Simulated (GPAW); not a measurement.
# 2H-WTe2 monolayer: work function by functional and basis

Aim: the work function of both faces of 2H-WTe2 monolayer, and its spread over functionals and bases. Where a layer proves gapped, the work function hangs on where the smearing puts the Fermi level, and the band edges take its place.

Main program and level: GPAW 26.7.0; GPAW, PAW setups; layer in a repeated cell with vacuum, relaxation of atoms and in-plane cell, in the first sound run; inputs show where later runs differ.

## Step 1: The starting structure

The cell holds 3 atoms: 2 Te and 1 W. Cell: a = 3.550 Å, b = 3.550 Å, c = 17.984 Å, α = 90.0°, β = 90.0°, γ = 120.0°. Vacuum lies along c.

## Step 2: Relaxation

The atoms are relaxed first, since the surface dipole, and with it the work function, follows the positions of the outer layers.

run.py

```python
import json
import numpy as np
from ase import Atoms
from ase.filters import FrechetCellFilter
from ase.optimize import BFGS
from gpaw import GPAW, PW

slab = Atoms(
    ['Te', 'W', 'Te'],
    positions=[
        [-0.00000, 2.04959, 7.00000],
        [0.00000, 0.00000, 8.99182],
        [-0.00000, 2.04959, 10.98363]],
    cell=[[3.55, 0.0, 0.0], [-1.775, 3.07439, 0.0], [0.0, 0.0, 17.9836]],
    pbc=[True, True, True])

slab.calc = GPAW(mode=PW(600), xc='PBE', kpts={'size': (9, 9, 1), 'gamma': True},
                 occupations={'name': 'fermi-dirac', 'width': 0.05}, nbands='160%',
                 convergence={'density': 1e-05}, maxiter=200,
                 symmetry={'tolerance': 1e-3}, txt='slab.txt')
result = {}
# The in-plane cell is free; stress needs a cell that repeats along all three vectors
path = []
opt = BFGS(FrechetCellFilter(slab, mask=[1, 1, 0, 0, 0, 1]), maxstep=0.2)
opt.attach(lambda: path.append((slab.get_potential_energy(), slab.positions.tolist(), slab.get_forces().tolist())))
result['relaxed'] = bool(opt.run(fmax=0.02, steps=45))
result['path'] = path
result['cell'] = slab.cell.tolist()
print('in-plane lattice', slab.cell.cellpar().round(4)[[0, 1, 5]])
energy = slab.get_potential_energy()
fermi = slab.calc.get_fermi_level()
v = slab.calc.get_electrostatic_potential().mean((0, 1)) - fermi
n = slab.calc.get_pseudo_density().mean((0, 1))
L = slab.cell[2, 2]
z = np.arange(len(v)) * L / len(v)
low, high = slab.positions[:, 2].min(), slab.positions[:, 2].max()
below, above = np.interp([low - 4.8, high + 4.8], z, v)
slopes = [np.interp(x, z, np.gradient(v, z)) for x in (low - 4.8, high + 4.8)]
eps = np.array([[slab.calc.get_eigenvalues(k, s) for k in range(len(slab.calc.get_ibz_k_points()))]
                for s in range(slab.calc.get_number_of_spins())]) - fermi
top, bottom = eps[eps < 0].max(), eps[eps > 0].min()
dipole = slab.get_dipole_moment()[2]
print(f'energy {energy:.4f} eV, Fermi level {fermi:.4f} eV, dipole {dipole:.5f} e A')
print(f'potential 4.8 A off the faces, from the Fermi level: lower {below:.4f} eV, upper {above:.4f} eV')
print(f'slope of the potential there: lower {slopes[0]:.5f}, upper {slopes[1]:.5f} eV/A')
print(f'nearest levels on the mesh: {top:.4f} and {bottom:.4f} eV')
print('magnetic moment', round(slab.get_magnetic_moment(), 3))
result.update(energy=energy, fermi=fermi, dipole=dipole, below=below, above=above, slopes=slopes, edges=[top, bottom],
              z=z.tolist(), v=v.tolist(), n=n.tolist(), positions=slab.positions.tolist(),
              forces=slab.get_forces(apply_constraint=False).tolist(), moments=slab.get_magnetic_moments().tolist())
json.dump(result, open('result.json', 'w'))
```

Launch:

```
> OMP_NUM_THREADS=1 OPENBLAS_NUM_THREADS=1 python run.py
```

The program printed:

```text
Step          Energy          fmax
BFGS:    0      -17.842490        2.016961
BFGS:    1      -17.971405        1.703819
BFGS:    2      -18.186595        0.753577
BFGS:    3      -18.210660        0.297897
BFGS:    4      -18.215426        0.295400
BFGS:    5      -18.234757        0.106433
BFGS:    6      -18.235735        0.025149
BFGS:    7      -18.235812        0.001200
in-plane lattice [  3.5496   3.5496 120.    ]
energy -18.2358 eV, Fermi level 0.8461 eV, dipole -0.00009 e A
potential 4.8 A off the faces, from the Fermi level: lower 4.1605 eV, upper 4.1588 eV
slope of the potential there: lower 0.00015, upper 0.00059 eV/A
nearest levels on the mesh: -0.5392 and 0.5386 eV
magnetic moment 0.0
```

Wall time 3.3 min (1 thread of Arm Neoverse V2, shared host); peak memory 0.33 GiB.

This step gave:

```yaml
dipole_along_the_normal: -8.74e-5 e·Å
levels_nearest_the_fermi_level_on_the_mesh: -0.5392, 0.5386 eV from the Fermi level
```

The electrostatic potential energy of an electron (without an applied field's), less the Fermi level, planar mean by z:

```csv
z (Å),"electrostatic potential energy of an electron (without an applied field's), less the Fermi level, planar mean (eV)"
0.0,4.16
0.5,4.16
1.0,4.16
1.5,4.16
2.0,4.16
2.5,4.16
3.0,4.16
3.5,4.16
4.0,4.15
4.5,4.12
5.0,4.01
5.5,3.56
6.0,1.75
6.5,-4.90
7.0,-18.9
7.5,-15.5
8.0,-5.43
8.5,-10.2
9.0,-18.7
9.5,-9.81
10.0,-5.52
10.5,-16.0
11.0,-18.5
11.5,-4.56
12.0,1.85
12.5,3.58
13.0,4.01
13.5,4.12
14.0,4.15
14.5,4.16
15.0,4.16
15.5,4.16
16.0,4.16
16.5,4.16
17.0,4.16
17.5,4.16
```

The pseudo valence density, planar mean oscillates, so the rows of the table below give means over windows of 1 Å about each position, cut where the curve ends. Its maxima inside the range that stand out by 2 % of the span (Å: e/Å³): 6.7: 0.297, 9.1: 1.19, 11.3: 0.297. Its minima: 7.2: 0.108, 10.8: 0.108.

The pseudo valence density, planar mean by z; means over each step:

```
z (Å)  pseudo valence density, planar mean (e/Å³)
    3                                      3.6e-5
    4                                      5.6e-4
    5                                     0.00897
    6                                       0.117
    7                                       0.213
    8                                       0.397
    9                                       0.921
   10                                       0.391
   11                                       0.212
   12                                       0.113
   13                                     0.00847
   14                                      5.3e-4
   15                                      3.5e-5
```

The relaxation lowered the energy of the cell by 0.393 eV (energies extrapolated to zero smearing; the optimiser's log prints free energies). The largest force left on a free atom is 0.0012 eV/Å.

## Step 3: Plane waves, PBE

With the geometry fixed, the planar mean of the potential gives the vacuum level on each side.

This step: GPAW, PAW setups; slab in vacuum (GPAW 26.7.0).

The cell differs from the one that the last finished run ended in (c 17.984 → 17.625 Å).

run.py, as its differences from that of step 2:

```diff
@@ -3,4 +3,2 @@
 from ase import Atoms
-from ase.filters import FrechetCellFilter
-from ase.optimize import BFGS
 from gpaw import GPAW, PW
@@ -10,21 +8,14 @@
     positions=[
-        [-0.00000, 2.04959, 7.00000],
-        [0.00000, 0.00000, 8.99182],
-        [-0.00000, 2.04959, 10.98363]],
-    cell=[[3.55, 0.0, 0.0], [-1.775, 3.07439, 0.0], [0.0, 0.0, 17.9836]],
-    pbc=[True, True, True])
+        [-0.00000, 2.04935, 7.00000],
+        [0.00000, -0.00000, 8.81240],
+        [-0.00000, 2.04935, 10.62479]],
+    cell=[[3.54959, -0.0, 0.0], [-1.7748, 3.07404, 0.0], [0.0, 0.0, 17.6248]],
+    pbc=[True, True, False])
 
-slab.calc = GPAW(mode=PW(600), xc='PBE', kpts={'size': (9, 9, 1), 'gamma': True},
+slab.calc = GPAW(mode=PW(400), xc='PBE', kpts={'size': (9, 9, 1), 'gamma': True},
                  occupations={'name': 'fermi-dirac', 'width': 0.05}, nbands='160%',
                  convergence={'density': 1e-05}, maxiter=200,
+                 poissonsolver={'dipolelayer': 'xy'},
                  symmetry={'tolerance': 1e-3}, txt='slab.txt')
 result = {}
-# The in-plane cell is free; stress needs a cell that repeats along all three vectors
-path = []
-opt = BFGS(FrechetCellFilter(slab, mask=[1, 1, 0, 0, 0, 1]), maxstep=0.2)
-opt.attach(lambda: path.append((slab.get_potential_energy(), slab.positions.tolist(), slab.get_forces().tolist())))
-result['relaxed'] = bool(opt.run(fmax=0.02, steps=45))
-result['path'] = path
-result['cell'] = slab.cell.tolist()
-print('in-plane lattice', slab.cell.cellpar().round(4)[[0, 1, 5]])
 energy = slab.get_potential_energy()
```

The program printed:

```text
energy -18.2005 eV, Fermi level 0.9488 eV, dipole -0.00058 e A
potential 4.8 A off the faces, from the Fermi level: lower 4.1586 eV, upper 4.1600 eV
slope of the potential there: lower -0.00023, upper 0.00023 eV/A
nearest levels on the mesh: -0.5392 and 0.5385 eV
magnetic moment 0.0
```

Wall time 19 s (1 thread); peak memory 0.19 GiB.

Numbers from this step:

| Quantity | Value |
| --- | --- |
| dipole along the normal | -5.79e-4 e·Å |
| levels nearest the Fermi level on the mesh | -0.5392, 0.5385 eV from the Fermi level |
| upper work function | 4.160 eV |
| lower work function | 4.159 eV |
| upper ionisation energy | 4.699 eV |

Table of electrostatic potential energy of an electron (without an applied field's), less the Fermi level, planar mean by z:

```csv
z (Å),"electrostatic potential energy of an electron (without an applied field's), less the Fermi level, planar mean (eV)"
0,4.16
1,4.16
2,4.16
3,4.16
4,4.14
5,3.91
6,0.204
7,-20.9
8,-5.43
9,-16.9
10,-7.86
11,-13.4
12,2.74
13,4.07
14,4.15
15,4.16
16,4.16
17,4.16
```

The pseudo valence density, planar mean oscillates, so the rows of the table below give means over windows of 1 Å about each position, cut where the curve ends. Its maxima inside the range that stand out by 2 % of the span (Å: e/Å³): 6.5: 0.296, 8.8: 1.22, 11.1: 0.296. Its minima: 6.9: 0.114, 10.7: 0.114.

Pseudo valence density, planar mean against z; means over each step:

z (Å), pseudo valence density, planar mean (e/Å³) and a bar:
```
        3       0.00 
        4       0.00 
        5       0.02 #
        6       0.16 #####
        7       0.22 ########
        8       0.47 ################
        9       0.88 ##############################
       10       0.34 ############
       11       0.21 #######
       12       0.08 ###
       13       0.01 
       14       0.00 
       15       0.00
```

The layer is gapped, so the Fermi level lies somewhere inside the gap, set by smearing and numerics, and these work functions are no property of the material; the band edges below the vacuum level are. The potential is flat to 2.3e-4 eV/Å where it is read, so the vacuum is wide enough.

## Step 4: Self-consistent run: xc = "LDA"

The same geometry under LDA, to see how far the functional moves the levels against the vacuum.

run.py, as its differences from that of step 3:

```diff
@@ -14,3 +14,3 @@
 
-slab.calc = GPAW(mode=PW(400), xc='PBE', kpts={'size': (9, 9, 1), 'gamma': True},
+slab.calc = GPAW(mode=PW(400), xc='LDA', kpts={'size': (9, 9, 1), 'gamma': True},
                  occupations={'name': 'fermi-dirac', 'width': 0.05}, nbands='160%',
```

The program printed:

```text
energy -20.6441 eV, Fermi level 0.6411 eV, dipole -0.00059 e A
potential 4.8 A off the faces, from the Fermi level: lower 4.4451 eV, upper 4.4465 eV
slope of the potential there: lower -0.00017, upper 0.00017 eV/A
nearest levels on the mesh: -0.5337 and 0.5329 eV
magnetic moment 0.0
```

Run time: 18 s. Hardware: 1 thread; peak memory 0.19 GiB.

This step gave:

- dipole along the normal: -5.88e-4 e·Å
- levels nearest the Fermi level on the mesh: -0.5337, 0.5329 eV from the Fermi level
- upper work function: 4.446 eV
- lower work function: 4.445 eV
- upper ionisation energy: 4.980 eV

The electrostatic potential energy of an electron (without an applied field's), less the Fermi level, planar mean by z:

z (Å), electrostatic potential energy of an electron (without an applied field's), less the Fermi level, planar mean (eV) and a bar from the least value:
```
      0.0        4.4 ##############################
      0.5        4.4 ##############################
      1.0        4.4 ##############################
      1.5        4.4 ##############################
      2.0        4.4 ##############################
      2.5        4.4 ##############################
      3.0        4.4 ##############################
      3.5        4.4 ##############################
      4.0        4.4 ##############################
      4.5        4.4 ##############################
      5.0        4.2 ##############################
      5.5        3.5 #############################
      6.0        0.5 #########################
      6.5       -9.2 ##############
      7.0      -20.6 
      7.5      -10.3 ############
      8.0       -5.1 ###################
      8.5      -14.1 ########
      9.0      -16.6 #####
      9.5       -6.3 #################
     10.0       -7.5 ################
     10.5      -19.7 #
     11.0      -13.1 #########
     11.5       -1.0 #######################
     12.0        3.0 ############################
     12.5        4.1 ##############################
     13.0        4.4 ##############################
     13.5        4.4 ##############################
     14.0        4.4 ##############################
     14.5        4.4 ##############################
     15.0        4.4 ##############################
     15.5        4.4 ##############################
     16.0        4.4 ##############################
     16.5        4.4 ##############################
     17.0        4.4 ##############################
     17.5        4.4 ##############################
```

The pseudo valence density, planar mean oscillates, so the rows of the table below give means over windows of 1 Å about each position, cut where the curve ends. Its maxima inside the range that stand out by 2 % of the span (Å: e/Å³): 6.5: 0.298, 8.8: 1.22, 11.1: 0.298. Its minima: 6.9: 0.112, 10.7: 0.112.

Table of pseudo valence density, planar mean by z; means over each step:

z (Å), pseudo valence density, planar mean (e/Å³) and a bar:
```
        3       0.00 
        4       0.00 
        5       0.02 #
        6       0.16 #####
        7       0.22 ########
        8       0.47 ################
        9       0.88 ##############################
       10       0.34 ############
       11       0.21 #######
       12       0.08 ###
       13       0.01 
       14       0.00 
       15       0.00
```

Force by atom:

```
atom  x (eV/Å)  y (eV/Å)  z (eV/Å)   size
 Te1     0.000     0.000     0.707  0.707
  W2     0.000     0.000     0.000  0.000
 Te3     0.000     0.000    -0.707  0.707
```

The highest filled level lies 0.534 eV under the Fermi level, so the ionisation energy from the upper face is 4.446 + 0.534 = 4.980 eV, against 4.699 eV in the base run.

## Step 5: Self-consistent run: xc = "RPBE"

The same geometry under RPBE, to see how far the functional moves the levels against the vacuum.

run.py, as its differences from that of step 4:

```diff
@@ -14,3 +14,3 @@
 
-slab.calc = GPAW(mode=PW(400), xc='LDA', kpts={'size': (9, 9, 1), 'gamma': True},
+slab.calc = GPAW(mode=PW(400), xc='RPBE', kpts={'size': (9, 9, 1), 'gamma': True},
                  occupations={'name': 'fermi-dirac', 'width': 0.05}, nbands='160%',
```

The program printed:

```text
energy -17.0062 eV, Fermi level 1.0598 eV, dipole -0.00058 e A
potential 4.8 A off the faces, from the Fermi level: lower 4.0446 eV, upper 4.0460 eV
slope of the potential there: lower -0.00028, upper 0.00028 eV/A
nearest levels on the mesh: -0.5400 and 0.5394 eV
magnetic moment 0.0
```

Elapsed: 20 s, on 1 thread; peak memory 0.2 GiB.

This step gave:

| Quantity | Value |
| --- | --- |
| dipole along the normal | -5.76e-4 e·Å |
| levels nearest the Fermi level on the mesh | -0.5400, 0.5394 eV from the Fermi level |
| upper work function | 4.046 eV |
| lower work function | 4.045 eV |
| upper ionisation energy | 4.586 eV |

The highest filled level lies 0.540 eV under the Fermi level, so the ionisation energy from the upper face is 4.046 + 0.540 = 4.586 eV, against 4.699 eV in the base run.

## Step 6: Self-consistent run: xc = "vdW-DF2"

The same geometry under vdW-DF2, to see how far the functional moves the levels against the vacuum (the van der Waals functionals take revPBE setups).

run.py, as its differences from that of step 5:

```diff
@@ -14,3 +14,3 @@
 
-slab.calc = GPAW(mode=PW(400), xc='RPBE', kpts={'size': (9, 9, 1), 'gamma': True},
+slab.calc = GPAW(mode=PW(400), xc='vdW-DF2', kpts={'size': (9, 9, 1), 'gamma': True},
                  occupations={'name': 'fermi-dirac', 'width': 0.05}, nbands='160%',
```

The program printed:

```text
energy -372.4192 eV, Fermi level 0.7866 eV, dipole -0.00058 e A
potential 4.8 A off the faces, from the Fermi level: lower 4.5017 eV, upper 4.5031 eV
slope of the potential there: lower -0.00102, upper 0.00102 eV/A
nearest levels on the mesh: -0.5453 and 0.5445 eV
magnetic moment 0.0
```

Wall time 27 s (1 thread); peak memory 0.35 GiB.

This step gave:

```
dipole along the normal                    : -5.77e-4 e·Å
levels nearest the Fermi level on the mesh : -0.5453, 0.5445 eV from the Fermi level
upper work function                        : 4.503 eV
lower work function                        : 4.502 eV
upper ionisation energy                    : 5.048 eV
```

Electrostatic potential energy of an electron (without an applied field's), less the Fermi level, planar mean against z:

z (Å), electrostatic potential energy of an electron (without an applied field's), less the Fermi level, planar mean (eV) and a bar from the least value:
```
        0        4.5 ##############################
        1        4.5 ##############################
        2        4.5 ##############################
        3        4.5 ##############################
        4        4.5 ##############################
        5        4.2 ##############################
        6        0.3 #########################
        7      -21.1 
        8       -5.7 ##################
        9      -17.2 #####
       10       -8.1 ###############
       11      -13.5 #########
       12        2.9 ############################
       13        4.4 ##############################
       14        4.5 ##############################
       15        4.5 ##############################
       16        4.5 ##############################
       17        4.5 ##############################
```

The highest filled level lies 0.545 eV under the Fermi level, so the ionisation energy from the upper face is 4.503 + 0.545 = 5.048 eV, against 4.699 eV in the base run.

[end of part 1 of 2]

[Logs are printed without paths, hosts, clocks, repeated set-up lines and the standing remarks that a program may print on its own settings, such as how far it seeks lower states.]

[Hosts, paths, dates, database ids (printed as entryN), source tags and the programs' standing remarks are cut or masked in the printed files.]
